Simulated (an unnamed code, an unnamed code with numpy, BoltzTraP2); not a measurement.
# SrTlBr3 (invented, started as perovskite): deformation potentials from strained cells, part 2 of 2

Wanted: volume and shear deformation potentials of SrTlBr3 (invented, started as perovskite), with elastic constants from the same runs. The cell was relaxed beforehand at this level; its volume lies 24.2 % under that of the starting entry.

unnamed code; DFT LDA, scalar-relativistic, plane waves, PAW.

So far. Step 6 (Strained cell: along z, +0.5 %): At this level the gap is 2.95 eV on the k-mesh of the self-consistent run, which can miss the band edges. Step 7 (Strained cell: along z, -0.5 %): The run ends at a pressure of 0.12 GPa.

### Step 8. Strained cell: shear along [111], +0.5 % (continued)

From the run's Fermi level; bands 1 to 22 are filled. Levels at the listed points:

```
 k1   k2   k3  band 20 (eV)  band 21 (eV)  band 22 (eV)  band 23 (eV)  band 24 (eV)  band 25 (eV)
  0    0  0.5        -2.117        -1.828         -1.78         1.478         2.634         2.679
  0  0.5    0        -2.117        -1.828         -1.78         1.478         2.634         2.679
0.5    0    0        -2.117        -1.828         -1.78         1.478         2.634         2.679
0.5  0.5  0.5        -1.487        -1.478        -1.478         2.991         3.043         3.043
```

The run ends at a pressure of -0.01 GPa.

### Step 9. Strained cell: shear along [111], -0.5 %

The opposite sign, so that central differences cancel the even orders.

The cell differs from the one that the last finished run ended in (α 89.4 → 90.6°, β 89.4 → 90.6°, γ 89.4 → 90.6°).

input.yaml reads:

```yaml
crystal:
  lattice:
    - [5.7248863646, -0.0286244318, -0.0286244318]
    - [-0.0286244318, 5.7248863646, -0.0286244318]
    - [-0.0286244318, -0.0286244318, 5.7248863646]
  atoms:
    - { symbol: Tl, position: [0.0, 0.0, 0.0] }
    - { symbol: Sr, position: [0.5, 0.5, 0.5] }
    - { symbol: Br, position: [0.5, 0.5, 0.0] }
    - { symbol: Br, position: [0.5, 0.0, 0.5] }
    - { symbol: Br, position: [0.0, 0.5, 0.5] }
kpoints:
  mp_grid: { grid: [4, 4, 4] }
hamiltonian:
  xc: lda
scf:
  occupations: { method: gaussian, width: 0.01 }
  n_extra_bands: 9
output:
  forces: true
  stress: true
  eigenvalues: true
  eigenstates:
    kpoints: [[0.0, 0.0, 0.5], [0.0, 0.5, 0.0], [0.5, 0.0, 0.0], [0.5, 0.5, 0.5]]
  write_potential: true
  volumetric_format: npy
```

Started as:

```bash
dft run input.yaml --threads 4 --pin off --max-ram 9216MiB --backend cpu --events-out ev --progress --plain --runs-dir out
```

Numbers of over 12 decimals in the logs are rounded to 6 here.

The log of the run:

```text
[...]
Crystal: 5 atoms, lattice volume = 187.615 Å³
Basis set: ecut = 420 eV, 3719 PW (Γ)
Bands: 31, of which v1, the nominal top of the filled ones, is band 22 counted from 1 (21 counted from 0)
Symmetry: 12 space group operations
[...]
k-points: 13 of 64
[...]
k-point 0: bands = [... 18 lower, 1.4975, 1.7827, 1.7827, 1.8136, 6.6910, 6.6910, 6.7384, 7.1229, ... 5 higher]
  k-point 1: bands = [... 18 lower, 1.4269, 1.4313, 1.7231, 1.7641, 5.6732, 6.3916, 6.4257, 7.1894, ... 5 higher]
  k-point 2: bands = [... 18 lower, 1.3641, 1.4270, 1.7158, 1.7638, 5.0216, 6.1797, 6.2205, 7.2545, ... 5 higher]
  k-point 12: bands = [... 18 lower, 0.5094, 2.0599, 2.0599, 2.0686, 6.5524, 6.5524, 6.6028, 8.9642, ... 5 higher]
[key lines of the parts left out:]
SCF converged after 6 iterations
Free energy (F): -22679.435632 eV
Fermi energy:    3.545076 eV
P = ⅓ Tr σ = -0.0067 GPa (-0.067 kbar)
```

Wall time 1.6 s (4 threads of Arm Neoverse V2, shared host); peak memory 0.47 GiB.

From the run's Fermi level; bands 1 to 22 are filled. Levels at the listed points:

```
 k1   k2   k3  band 20 (eV)  band 21 (eV)  band 22 (eV)  band 23 (eV)  band 24 (eV)  band 25 (eV)
  0    0  0.5        -2.118        -1.829        -1.781         1.476         2.635         2.675
  0  0.5    0        -2.118        -1.829        -1.781         1.476         2.635         2.675
0.5    0    0        -2.118        -1.829        -1.781         1.476         2.635         2.675
0.5  0.5  0.5        -1.485        -1.485        -1.476         3.007         3.007         3.058
```

The run ends at a pressure of -0.01 GPa.

### Step 10. Deformation potentials

Levels of different cells share no zero. Differences between bands need none; single edges are taken against the potential at the nuclei and a deep semicore band.

This step: DFT LDA, scalar-relativistic, plane waves, PAW (unnamed code with numpy post-processing).

This step gave:

```yaml
bulk_modulus: 24 GPa
conduction_volume_potential: 2.924 eV, from the deepest semicore band
valence_volume_potential: 3.373 eV, from the deepest semicore band
c11: 60.5 GPa
c12: 5.7 GPa
c44: 1.7 GPa
u_of_the_x_valleys: 2.36 eV, Herring-Vogt Xi_u of that conduction valley
effective_acoustic_potentials: 3.39 eV, electrons, as the scattering model takes them: the volume part, with a shear part where a uniaxial potential or b and d were obtained; below cubic symmetry the r.m.s. over the strain directions that were run, each counted once
volume_deformation_potential_of_the_gap: -0.449 eV, dE_gap/dlnV
pressure_coefficient_of_the_gap: 18.7 meV/GPa
```

Central differences at +-0.005; hydro per unit volume strain; trig: xy = yz = xz; mean over a degenerate set; potential at the nuclei: smooth potential under a Gaussian of 0.2 Å, mean over atoms; neither reference gives absolute potentials. Deformation, by row:

| strain | band | point | kx (Å⁻¹) | ky (Å⁻¹) | kz (Å⁻¹) | dE/d(strain), from the electrostatic potential at the nuclei (eV) | the same from the deepest semicore band (eV) | lowest branch less the mean (eV) | highest branch less the mean (eV) |
| --- | --- | --- | --- | --- | --- | --- | --- | --- | --- |
| hydro | conduction | X | 0 | 0 | -0.549 | 0.342 | 2.924 | - | - |
| hydro | valence | R | -0.549 | -0.549 | -0.549 | 0.791 | 3.373 | 0 | 0 |
| zz | conduction | X | 0 | 0 | -0.549 | 1.915 | 4.499 | - | - |
| zz | conduction | X | 0 | -0.549 | 0 | -0.445 | 2.139 | - | - |
| zz | valence | R | -0.549 | -0.549 | -0.549 | 0.791 | 3.375 | -0.64 | 1.279 |
| trig | conduction | X | 0 | 0 | -0.549 | 0.003 | -0.001 | - | - |
| trig | valence | R | -0.549 | -0.549 | -0.549 | -0.001 | -0.005 | -1.198 | 0.599 |

One per cent more volume, by uniform scaling, moves the gap of 2.96 eV by -4 meV.

### Step 11. Summary of results

```
bulk modulus                            : 24 GPa
conduction volume potential             : 2.924 eV, from the deepest semicore band
valence volume potential                : 3.373 eV, from the deepest semicore band
C11                                     : 60.5 GPa
C12                                     : 5.7 GPa
C44                                     : 1.7 GPa
Ξu of the X valleys                     : 2.36 eV, Herring-Vogt Xi_u of that conduction valley
effective acoustic potentials           : 3.39 eV, electrons, as the scattering model takes them: the volume part, with a shear part where a uniaxial potential or b and d were obtained; below cubic symmetry the r.m.s. over the strain directions that were run, each counted once
volume deformation potential of the gap : -0.449 eV, dE_gap/dlnV
pressure coefficient of the gap         : 18.7 meV/GPa
```

**Reading.** The gap changes by -0.45 eV per unit of uniform volume strain, and by 19 meV per GPa of hydrostatic pressure. Uniform shrinking of the cell opens the gap. A stretch along a cube axis splits the equivalent conduction valleys, which repopulates them and changes the conductivity mass. Differences between bands need no reference. Shifts of a single edge depend on the reference, and neither one used here is absolute. Spin–orbit coupling is left out, which can shift and split bands of the heavier elements. The structure was built on a prototype and is not known to exist; its stability against other structures was not tested. A zone-centre mode is imaginary: this structure is unstable and would distort.

[Launcher and loader lines and one remark on files are left out of these logs.]

[Logs are printed without paths, hosts, clocks, repeated set-up lines and the standing remarks that a program may print on its own settings, such as how far it seeks lower states.]

[Hosts, paths, dates, database ids (printed as entryN), source tags and the programs' standing remarks are cut or masked in the printed files.]
